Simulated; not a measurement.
# Simulated STM of 1T-HfO2 on Al(111)

Wanted: filled- and empty-state images of 1T-HfO2 on Al(111).

Main program and level: unnamed code; plane-wave DFT, PBE-D3(BJ), built-in PAW, in the first sound run; inputs show where later runs differ.

### 1. The starting structure

The cell holds 25 atoms: 16 Al, 6 O and 3 Hf. Its edges and angles: a = 5.612 Å, b = 5.612 Å, c = 29.533 Å, α = 90.0°, β = 90.0°, γ = 120.0°. Vacuum lies along c.

### 2. Relaxing the slab

The structure is relaxed first, because levels and dipoles at a surface follow the positions of the outer atoms.

Input file input.yaml:

```yaml
crystal:
  lattice:
    - [5.6118446165, 0.0, 0.0]
    - [-2.8059223083, 4.86, 0.0]
    - [0.0, 0.0, 29.5333966465]
  atoms:
    - { symbol: Al, position: [0.0, 0.0, 0.2878097667] }
    - { symbol: Al, position: [0.0, 0.5, 0.2878097667] }
    - { symbol: Al, position: [0.5, 0.0, 0.2878097667] }
    - { symbol: Al, position: [0.5, 0.5, 0.2878097667] }
    - { symbol: Al, position: [0.33333333, 0.16666667, 0.366983477] }
    - { symbol: Al, position: [0.33333333, 0.66666667, 0.366983477] }
    - { symbol: Al, position: [0.83333333, 0.16666667, 0.366983477] }
    - { symbol: Al, position: [0.83333333, 0.66666667, 0.366983477] }
    - { symbol: Al, position: [0.16666667, 0.33333333, 0.4461571873] }
    - { symbol: Al, position: [0.16666667, 0.83333333, 0.4461571873] }
    - { symbol: Al, position: [0.66666667, 0.33333333, 0.4461571873] }
    - { symbol: Al, position: [0.66666667, 0.83333333, 0.4461571873] }
    - { symbol: Al, position: [0.0, 0.0, 0.5253308976] }
    - { symbol: Al, position: [0.0, 0.5, 0.5253308976] }
    - { symbol: Al, position: [0.5, 0.0, 0.5253308976] }
    - { symbol: Al, position: [0.5, 0.5, 0.5253308976] }
    - { symbol: O, position: [0.5, 0.5, 0.6269108153] }
    - { symbol: O, position: [0.83333333, 0.16666667, 0.6269108153] }
    - { symbol: O, position: [0.16666667, 0.83333334, 0.6269108153] }
    - { symbol: Hf, position: [0.5, 0.16666667, 0.6695505243] }
    - { symbol: Hf, position: [0.83333333, 0.83333334, 0.6695505243] }
    - { symbol: Hf, position: [0.16666667, 0.5, 0.6695505243] }
    - { symbol: O, position: [0.5, 0.83333334, 0.7121902333] }
    - { symbol: O, position: [0.83333333, 0.5, 0.7121902333] }
    - { symbol: O, position: [0.16666667, 0.16666667, 0.7121902333] }
kpoints:
  mp_grid: { grid: [6, 6, 1] }
hamiltonian:
  xc: pbe
  dispersion: d3bj
scf:
  occupations: { method: fermi_dirac, width: 0.1 }
  convergence: { dr2_threshold: 1.0e-08 }
efield:
  axis: 3
  dipole_correction: true
  ramp_position: 0.97
  ramp_width: 0.06
relax:
  f_tol: 0.015
  max_steps: 90
  constraints: [{ sites: [0, 1, 2, 3, 4, 5, 6, 7] }]
output:
  write_potential: true
  write_density: true
  volumetric_format: npy
```

The run is started by

```
$ dft run input.yaml --threads 4 --pin off --max-ram 6144MiB --backend cpu --events-out ev --progress --plain --runs-dir out
```

Numbers of over 12 decimals in the logs are rounded to 6 here.

The program printed:

```text
Engine: dft, aarch64-unknown-linux-gnu
Pseudopotentials: kind: paw
Pseudopotential: Al, paw, valence charge 3, recommended cutoff 420 eV (normal), Al.paw
Pseudopotential: O, paw, valence charge 6, recommended cutoff 420 eV (normal), O.paw
Pseudopotential: Hf, paw, valence charge 26, recommended cutoff 420 eV (normal), Hf.paw
Functional definition: PBE
  parameter kappa = 0.804
  parameter beta = 0.066725
  exchange = pbe_x(kappa = kappa, mu = beta*pi^2/3)
  correlation = pbe_c(beta = beta)
Crystal: 25 atoms, lattice volume = 805.481 Å³
Basis set: ecut = 420 eV, 15771 PW (Γ), exchange–correlation on 80×80×400 points (8 copies of the dense FFT grid, shifted against one another)
Bands: 106, of which v1, the nominal top of the filled ones, is band 81 counted from 1 (80 counted from 0)
Symmetry: 3 space group operations
Space group: P3 (ITA 143), of the structure as read, at distance tolerance 9.3e-5 Å
k-points: 8 of 36 (time reversal used)
Non-local potential: Al, projectors of the file, l = 0: 2, l = 1: 2, l = 2: 1
Non-local potential: O, projectors of the file, l = 0: 2, l = 1: 2, l = 2: 1
Non-local potential: Hf, projectors of the file, l = 0: 3, l = 1: 2, l = 2: 2, l = 3: 3
PAW form: soft (Blöchl's): semilocal exchange-correlation on the pseudo side does not see the compensation charge
PAW one-centre angular grid: Al, 110 points (default); XC on 64 Gauss nodes
PAW one-centre angular grid: O, 110 points (default); XC on 64 Gauss nodes
PAW one-centre angular grid: Hf, 590 points (default); XC on 64 Gauss nodes
Initial density: superposition of atomic densities (neutral atoms: chi_scale 0, normalization atom), corrected by the library's trained network
Initial wavefunctions: pseudopotential atomic-orbital guess
Functional: x = pbe(κ = 0.804, μ = 0.219515), c = pbe(β = 0.066725)
SCF iter   1: F=—  HF=-59182.634490 eV  |F-HF|=—  |Δ(HF+E_count)|=         —  Δρ=3.66e-3  dr2=2.40e0  ethr=1.77e-3  p=-0.371 e·Å  D=-8.34e-2 V/Å  ΔV_dip=2.46 eV  dr2_dipole=1.10e0  V_vac-E_F(+/−)=6.38/3.92 eV  ⟨swp⟩=8.6  Hψ=4252  notcnv=0  defer=2
efield: sawtooth ramp at fractional position 0.9700 (set: `efield.ramp_position`, or a place that a band, a saddle search or an elastic batch's reference lends), width 0.0600; the density the first Hamiltonian is built on has a dipole p = -0.371 e·Å; the dipole correction subtracts the counter field D = -8.34e-2 V/Å, which shifts the + side's vacuum level by +2.46 eV against the − side's; the planar-averaged density in the ramp window peaks in size at 1.2e-5 e/Å³
preconditioner: auto → LDOS  [metal: Δε(μ)=0.019 eV  Ē_g=10.508 eV  σ=0.100 eV  W_gap=0.05  n_scr=108 (ndim 8)  ℏωp=15.4 eV  f_vac=0.462  D(μ)=7.45/eV (n_scr^D=18)  β→1.0]
SCF iter   2: F=—  HF=-59183.164766 eV  |F-HF|=—  |Δ(HF+E_count)|=   5.30e-1  Δρ=1.16e-2  dr2=3.95e1  ethr=1.48e-3  p=-0.089 e·Å  D=-1.99e-2 V/Å  ΔV_dip=0.59 eV  dr2_dipole=2.43e1  V_vac-E_F(+/−)=4.86/4.27 eV  ⟨swp⟩=3.8  Hψ=1347  notcnv=0  defer=21  recentre
SCF iter   3: F=—  HF=-59182.561347 eV  |F-HF|=—  |Δ(HF+E_count)|=   6.03e-1  Δρ=2.11e-3  dr2=1.65e0  ethr=1.48e-3  p=-0.332 e·Å  D=-7.47e-2 V/Å  ΔV_dip=2.21 eV  dr2_dipole=8.19e-1  V_vac-E_F(+/−)=6.16/3.95 eV  ⟨swp⟩=3.5  Hψ=1172  notcnv=0  defer=6
SCF iter   4: F=—  HF=-59182.502519 eV  |F-HF|=—  |Δ(HF+E_count)|=   5.88e-2  Δρ=2.62e-3  dr2=4.93e-1  ethr=1.02e-3  p=-0.291 e·Å  D=-6.55e-2 V/Å  ΔV_dip=1.93 eV  dr2_dipole=2.60e-1  V_vac-E_F(+/−)=5.93/3.99 eV  ⟨swp⟩=1.2  Hψ=978  notcnv=0  defer=10
SCF iter   5: F=—  HF=-59182.476573 eV  |F-HF|=—  |Δ(HF+E_count)|=   2.59e-2  Δρ=7.72e-4  dr2=4.76e-3  ethr=3.04e-4  p=-0.251 e·Å  D=-5.65e-2 V/Å  ΔV_dip=1.67 eV  dr2_dipole=4.34e-4  V_vac-E_F(+/−)=5.70/4.03 eV  ⟨swp⟩=1.9  Hψ=841  notcnv=0  defer=10
SCF iter   6: F=—  HF=-59182.477384 eV  |F-HF|=—  |Δ(HF+E_count)|=   8.11e-4  Δρ=3.13e-4  dr2=3.30e-3  ethr=2.94e-6  p=-0.251 e·Å  D=-5.63e-2 V/Å  ΔV_dip=1.66 eV  dr2_dipole=1.63e-3  V_vac-E_F(+/−)=5.70/4.04 eV  ⟨swp⟩=2.4  Hψ=1599  notcnv=0  defer=12
SCF iter   7: F=—  HF=-59182.477363 eV  |F-HF|=—  |Δ(HF+E_count)|=   2.17e-5  Δρ=6.72e-5  dr2=7.97e-4  ethr=2.04e-6  p=-0.255 e·Å  D=-5.72e-2 V/Å  ΔV_dip=1.69 eV  dr2_dipole=3.78e-4  V_vac-E_F(+/−)=5.72/4.03 eV  ⟨swp⟩=2.0  Hψ=969  notcnv=0  defer=12
SCF iter   8: F=—  HF=-59182.477384 eV  |F-HF|=—  |Δ(HF+E_count)|=   2.17e-5  Δρ=4.17e-5  dr2=5.79e-5  ethr=4.92e-7  p=-0.253 e·Å  D=-5.69e-2 V/Å  ΔV_dip=1.68 eV  dr2_dipole=3.69e-5  V_vac-E_F(+/−)=5.72/4.04 eV  ⟨swp⟩=1.6  Hψ=931  notcnv=0  defer=12
SCF iter   9: F=—  HF=-59182.477424 eV  |F-HF|=—  |Δ(HF+E_count)|=   3.94e-5  Δρ=2.81e-5  dr2=1.28e-4  ethr=3.58e-8  p=-0.253 e·Å  D=-5.69e-2 V/Å  ΔV_dip=1.68 eV  dr2_dipole=7.91e-5  V_vac-E_F(+/−)=5.72/4.04 eV  ⟨swp⟩=2.0  Hψ=1414  notcnv=0  defer=12
SCF iter  10: F=—  HF=-59182.477437 eV  |F-HF|=—  |Δ(HF+E_count)|=   1.27e-5  Δρ=1.54e-5  dr2=7.23e-5  ethr=3.58e-8  p=-0.253 e·Å  D=-5.69e-2 V/Å  ΔV_dip=1.68 eV  dr2_dipole=4.42e-5  V_vac-E_F(+/−)=5.72/4.04 eV  ⟨swp⟩=1.0  Hψ=833  notcnv=0  defer=12
SCF iter  11: F=—  HF=-59182.477415 eV  |F-HF|=—  |Δ(HF+E_count)|=   2.15e-5  Δρ=6.20e-6  dr2=7.76e-7  ethr=3.58e-8  p=-0.254 e·Å  D=-5.70e-2 V/Å  ΔV_dip=1.68 eV  dr2_dipole=2.71e-7  V_vac-E_F(+/−)=5.72/4.04 eV  ⟨swp⟩=1.0  Hψ=833  notcnv=0  defer=12
SCF iter  12: F=—  HF=-59182.477287 eV  |F-HF|=—  |Δ(HF+E_count)|=   1.29e-4  Δρ=3.36e-6  dr2=2.16e-7  ethr=4.79e-10  p=-0.254 e·Å  D=-5.70e-2 V/Å  ΔV_dip=1.68 eV  dr2_dipole=7.15e-8  V_vac-E_F(+/−)=5.72/4.04 eV  ⟨swp⟩=2.1  Hψ=1255  notcnv=0  defer=12
SCF iter  13: F=—  HF=-59182.477287 eV  |F-HF|=—  |Δ(HF+E_count)|=   5.20e-9  Δρ=1.25e-6  dr2=1.41e-8  ethr=1.33e-10  p=-0.254 e·Å  D=-5.70e-2 V/Å  ΔV_dip=1.68 eV  dr2_dipole=1.57e-9  V_vac-E_F(+/−)=5.72/4.04 eV  ⟨swp⟩=2.0  Hψ=1218  notcnv=0  defer=12
SCF iter  14: F=-59182.477287 eV  HF=-59182.477287 eV  |F-HF|=6.18e-10  |Δ(HF+E_count)|=   1.26e-9  Δρ=3.36e-7  dr2=8.46e-10  ethr=6.17e-12  p=-0.254 e·Å  D=-5.70e-2 V/Å  ΔV_dip=1.68 eV  dr2_dipole=9.48e-11  V_vac-E_F(+/−)=5.72/4.04 eV  ⟨swp⟩=9.9  Hψ=6050  notcnv=0
SCF 1 converged in 14 iterations: F = -59182.477287 eV  dr2 = 8.46e-10
  greatest PAW one-centre occupation: 0.999 electrons in one spin orbital (limit 2), on the Hf atom at site 20 (counted from 0), in its partial waves of l = 0
relax step   1: F+E_penalty+E_count = -59182.47728656 eV  Δ(F+E_penalty+E_count) = +0.000e0 eV  max|allowed force component| = 4.022e0 eV/Å  Δτ_max = 0.0000 Å  (14 SCF iters, accepted)
Initial density: handed on by an earlier stage of this run
Initial wavefunctions: those handed on with the density
[...]
SCF iter   2: F=—  HF=-59185.945805 eV  |F-HF|=—  |Δ(HF+E_count)|=   1.16e-4  Δρ=3.27e-4  dr2=2.04e-3  ethr=7.72e-7  p=0.036 e·Å  D=8.06e-3 V/Å  ΔV_dip=-0.24 eV  dr2_dipole=1.36e-4  V_vac-E_F(+/−)=3.81/4.05 eV  ⟨swp⟩=2.8  Hψ=1689  notcnv=0  defer=8
SCF iter   3: F=—  HF=-59185.945549 eV  |F-HF|=—  |Δ(HF+E_count)|=   2.57e-4  Δρ=2.84e-4  dr2=1.03e-3  ethr=7.72e-7  p=0.026 e·Å  D=5.84e-3 V/Å  ΔV_dip=-0.17 eV  dr2_dipole=5.49e-5  V_vac-E_F(+/−)=3.87/4.05 eV  ⟨swp⟩=2.9  Hψ=1541  notcnv=0  defer=8
SCF iter   4: F=—  HF=-59185.945382 eV  |F-HF|=—  |Δ(HF+E_count)|=   1.66e-4  Δρ=6.46e-5  dr2=7.72e-5  ethr=6.33e-7  p=0.028 e·Å  D=6.20e-3 V/Å  ΔV_dip=-0.18 eV  dr2_dipole=7.73e-6  V_vac-E_F(+/−)=3.86/4.05 eV  ⟨swp⟩=2.0  Hψ=971  notcnv=0  defer=8
SCF iter   5: F=—  HF=-59185.945241 eV  |F-HF|=—  |Δ(HF+E_count)|=   1.41e-4  Δρ=2.26e-5  dr2=4.99e-6  ethr=4.76e-8  p=0.029 e·Å  D=6.45e-3 V/Å  ΔV_dip=-0.19 eV  dr2_dipole=6.48e-7  V_vac-E_F(+/−)=3.85/4.05 eV  ⟨swp⟩=2.2  Hψ=1232  notcnv=0  defer=8
SCF iter   6: F=—  HF=-59185.945098 eV  |F-HF|=—  |Δ(HF+E_count)|=   1.43e-4  Δρ=4.78e-6  dr2=3.95e-7  ethr=3.08e-9  p=0.029 e·Å  D=6.47e-3 V/Å  ΔV_dip=-0.19 eV  dr2_dipole=1.61e-7  V_vac-E_F(+/−)=3.85/4.05 eV  ⟨swp⟩=2.8  Hψ=1396  notcnv=0  defer=8
SCF iter   7: F=—  HF=-59185.945098 eV  |F-HF|=—  |Δ(HF+E_count)|=   3.04e-8  Δρ=2.32e-6  dr2=8.74e-8  ethr=2.44e-10  p=0.029 e·Å  D=6.49e-3 V/Å  ΔV_dip=-0.19 eV  dr2_dipole=3.07e-8  V_vac-E_F(+/−)=3.85/4.05 eV  ⟨swp⟩=2.0  Hψ=1374  notcnv=0  defer=8
SCF iter   8: F=-59185.945098 eV  HF=-59185.945098 eV  |F-HF|=2.80e-9  |Δ(HF+E_count)|=   8.26e-9  Δρ=4.54e-7  dr2=8.82e-9  ethr=6.17e-12  p=0.029 e·Å  D=6.49e-3 V/Å  ΔV_dip=-0.19 eV  dr2_dipole=1.07e-9  V_vac-E_F(+/−)=3.85/4.05 eV  ⟨swp⟩=8.6  Hψ=6634  notcnv=0
SCF 7 converged in 8 iterations: F = -59185.945098 eV  dr2 = 8.82e-9
relax step   7: F+E_penalty+E_count = -59185.94509827 eV  Δ(F+E_penalty+E_count) = -4.668e-5 eV  max|allowed force component| = 9.743e-3 eV/Å  Δτ_max = 0.0073 Å  (8 SCF iters, accepted)
NSCF: frozen V_eff on 8 k-points
the band table was solved once a step of the walk had ended and its energy, with any forces and stress, was formed, with the checks that follow a solve (4419 applications of the Hamiltonian). They found nothing against the state; the energy, forces and stress were not computed again (output.eigenvalues in the input reference)
WARN: The output density's exchange-correlation potential varies sharply where the density is thin. Do not read a vacuum level from v_tot or v_xc, or from such a field of the output density. On a cell that repeats whose density bears no net charge and no dipole along the vacuum's axis use v_es (v_loc + v_h of the components); under efield.dipole_correction with no amplitude use v_es + v_field, which holds any externa [...]
SCF converged after 8 iterations
Free energy (F): -59185.945098 eV
Harris-Foulkes:  -59185.945098 eV  (|F-HF|=2.80e-9)
Internal energy: -59185.698732 eV  (E = F + TS)
E sigma→0 (E₀):  -59185.821915 eV
Entropy (-TS):   -0.246367 eV (-9.855 meV/atom)
Fermi energy:    2.768958 eV
Dipole field:    D = 0.006516 V/Å  (p = 0.029006 e·Å, saw-weighted, corrected)
Work function:   Φ+ = 3.8535 eV   Φ− = 4.0460 eV
Levels:          The Fermi level and band energies are counted from a zero that moves with the ramp; work functions are not
--- Per-component energies (eV) ---
  E_band       = -1771.902717
  E_kinetic    = 2672.766458
  E_local      = -196525.107559  (includes V_loc(G=0)·N_el)
  E_nonlocal   = -3272.948897
  E_hartree    = 96587.855508
  E_xc         = -1973.864201
  E_vxc        = -1820.198933  (∫ρ·V_xc dr)
  E_paw        = -29208.159417  (= ΣΔE_a)
  E_vpaw       = 4000.499232  (= ΣTr[D̂ρ^β])
  E_aug_tail   = 0.014734  (compensation charges beyond the density's cutoff)
  E_efield     = 0.000095  (sawtooth field / dipole correction)
  E_vefield    = -2.684223  (∫n·V_field dr)
  E_ewald      = 72539.626768
  E_disp       = -5.882220  (pairwise vdW)
  E_smearing   = -0.246367  (= −TS)
  E_closure    = 0.000000  (closes the sum)
  Σ components = -59185.945098   (vs F -59185.945098, Δ=0.00e0)
--- Forces (eV/Å), atoms counted from 1 ---
  atom   1  Al    -0.00081533     0.00015114     0.00452505
  atom   2  Al     0.00027677    -0.00078167     0.00452505
  atom   3  Al     0.00053856     0.00063053     0.00452505
  atom   4  Al    -0.00000000    -0.00000000     0.00796314
  atom   5  Al    -0.00149519    -0.00329806    -0.01268884
  atom   6  Al    -0.00210861     0.00294390    -0.01268884
  atom   7  Al    -0.00000000    -0.00000000     0.01339719
  atom   8  Al     0.00360380     0.00035416    -0.01268884
  atom   9  Al    -0.00061061    -0.00045109     0.00138695
  atom  10  Al     0.00000000     0.00000000     0.00166266
  atom  11  Al     0.00069596    -0.00030326     0.00138695
  atom  12  Al    -0.00008535     0.00075435     0.00138695
  atom  13  Al    -0.00010866    -0.00003403    -0.00176248
  atom  14  Al     0.00008380    -0.00007709    -0.00176248
  atom  15  Al     0.00002486     0.00011112    -0.00176248
  atom  16  Al     0.00000000     0.00000000     0.00065806
  atom  17  O      0.00000000     0.00000000    -0.00974259
  atom  18  O      0.00000000     0.00000000     0.00118903
  atom  19  O      0.00000000    -0.00000000     0.00150993
  atom  20  Hf     0.00027599    -0.00074215     0.00348483
  atom  21  Hf     0.00050472     0.00061009     0.00348483
  atom  22  Hf    -0.00078071     0.00013206     0.00348483
  atom  23  O      0.00107326    -0.00203111    -0.00047100
  atom  24  O     -0.00229562     0.00008609    -0.00047100
  atom  25  O      0.00122236     0.00194502    -0.00047100
  max |Σ_I F_I| component: 6.09e-5 eV/Å
--- Band table (eV; the first three rows and the last of 8) ---
  k-point 0: bands = [... 77 lower, 0.8276, 0.8276, 0.8484, 2.2263, 2.6839, 2.6839, 2.7690, 2.8249, ... 21 higher]
  k-point 1: bands = [... 77 lower, 1.4034, 1.5953, 1.6164, 2.0690, 2.1133, 2.3873, 2.6568, 3.2527, ... 21 higher]
  k-point 2: bands = [... 77 lower, 1.8488, 1.8726, 2.4897, 2.8442, 3.0747, 3.0937, 3.4769, 3.5514, ... 21 higher]
  k-point 7: bands = [... 77 lower, 1.1714, 2.1127, 2.1198, 3.3085, 3.6153, 3.6284, 3.6336, 4.0061, ... 21 higher]
--- Relaxed structure (7 steps of the walk, 7 accepted, 0 SCFs on fresh bases) ---
  F+E_penalty+E_count = -59185.94509827 eV   max|allowed force component| = 9.743e-3 eV/Å
  atoms:
    - { symbol: Al, position: [0, -2.294460942098349e-17, 0.2878097667] }
    - { symbol: Al, position: [0.0, 0.500000, 0.2878097667] }
    - { symbol: Al, position: [0.5, -2.2944609420579587e-17, 0.2878097667] }
    - { symbol: Al, position: [0.5, 0.5, 0.2878097667] }
    - { symbol: Al, position: [0.333333, 0.166667, 0.366983] }
    - { symbol: Al, position: [0.333333, 0.666667, 0.366983] }
    - { symbol: Al, position: [0.833333, 0.166667, 0.366983] }
    - { symbol: Al, position: [0.833333, 0.666667, 0.366983] }
    - { symbol: Al, position: [0.167689, 0.333728, 0.444400] }
    - { symbol: Al, position: [0.166667, 0.833333, 0.444380] }
    - { symbol: Al, position: [0.666272, 0.333961, 0.444400] }
    - { symbol: Al, position: [0.666039, 0.832311, 0.444400] }
    - { symbol: Al, position: [-0.00026763, -2.0351543490297528e-5, 0.522873] }
    - { symbol: Al, position: [2.0351543490199075e-5, 0.499753, 0.522873] }
    - { symbol: Al, position: [0.500247, 0.00026763, 0.522873] }
    - { symbol: Al, position: [0.5, 0.5, 0.524937] }
    - { symbol: O, position: [0.5, 0.5, 0.628963] }
    - { symbol: O, position: [0.833333, 0.166667, 0.629342] }
    - { symbol: O, position: [0.166667, 0.833333, 0.629342] }
    - { symbol: Hf, position: [0.499981, 0.166527, 0.662070] }
    - { symbol: Hf, position: [0.833473, 0.833454, 0.662070] }
    - { symbol: Hf, position: [0.166546, 0.500019, 0.662070] }
    - { symbol: O, position: [0.499985, 0.833046, 0.695037] }
    - { symbol: O, position: [0.833061, 0.500015, 0.695037] }
    - { symbol: O, position: [0.166954, 0.166939, 0.695037] }
```

Wall time 3.3 min (4 threads of Arm Neoverse V1, shared host); peak memory 2 GiB; 12 min of CPU time.

Step by step:

| step | energy less that of the first step (eV) | largest force component (eV/Å) |
| --- | --- | --- |
| 1 | 0.0000 | 4.0219 |
| 2 | -2.9070 | 1.8095 |
| 3 | -3.4207 | 0.4176 |
| 4 | -3.4637 | 0.0461 |
| 5 | -3.4665 | 0.0341 |
| 6 | -3.4678 | 0.0157 |
| 7 | -3.4678 | 0.0097 |

Forces are held to the 3 operations that the run works with; a distortion that breaks them can't arise in this run.

The atoms that moved most (Å):

| atom | dx | dy | dz | length |
| --- | --- | --- | --- | --- |
| O23 | 0.001 | -0.001 | -0.507 | 0.507 |
| O24 | -0.002 | 0.000 | -0.507 | 0.507 |
| O25 | 0.001 | 0.001 | -0.507 | 0.507 |
| Hf20 | 0.000 | -0.001 | -0.221 | 0.221 |
| Hf22 | -0.001 | 0.000 | -0.221 | 0.221 |
| Hf21 | 0.000 | 0.001 | -0.221 | 0.221 |
| Al13 | -0.001 | 0.000 | -0.073 | 0.073 |
| Al14 | 0.001 | -0.001 | -0.073 | 0.073 |

This step gave:

- energy at zero smearing: -59185.8219 eV
- work function, upper face: 3.854 eV
- work function, lower face: 4.046 eV
- dipole along the normal: 0.02901 e·Å
- step between the vacuum levels: -0.1924 eV

The relaxation took 7 steps and lowered the energy by 3.5 eV; the largest force on the free atoms ends at 0.0097 eV/Å.

The work function of the upper face is 3.85 eV.

(Continued in part 2 of 3.)

[Logs are printed without paths, hosts, clocks, repeated set-up lines and the standing remarks that a program may print on its own settings, such as how far it seeks lower states.]

[Hosts, paths, dates, database ids (printed as entryN), source tags and the programs' standing remarks are cut or masked in the printed files.]
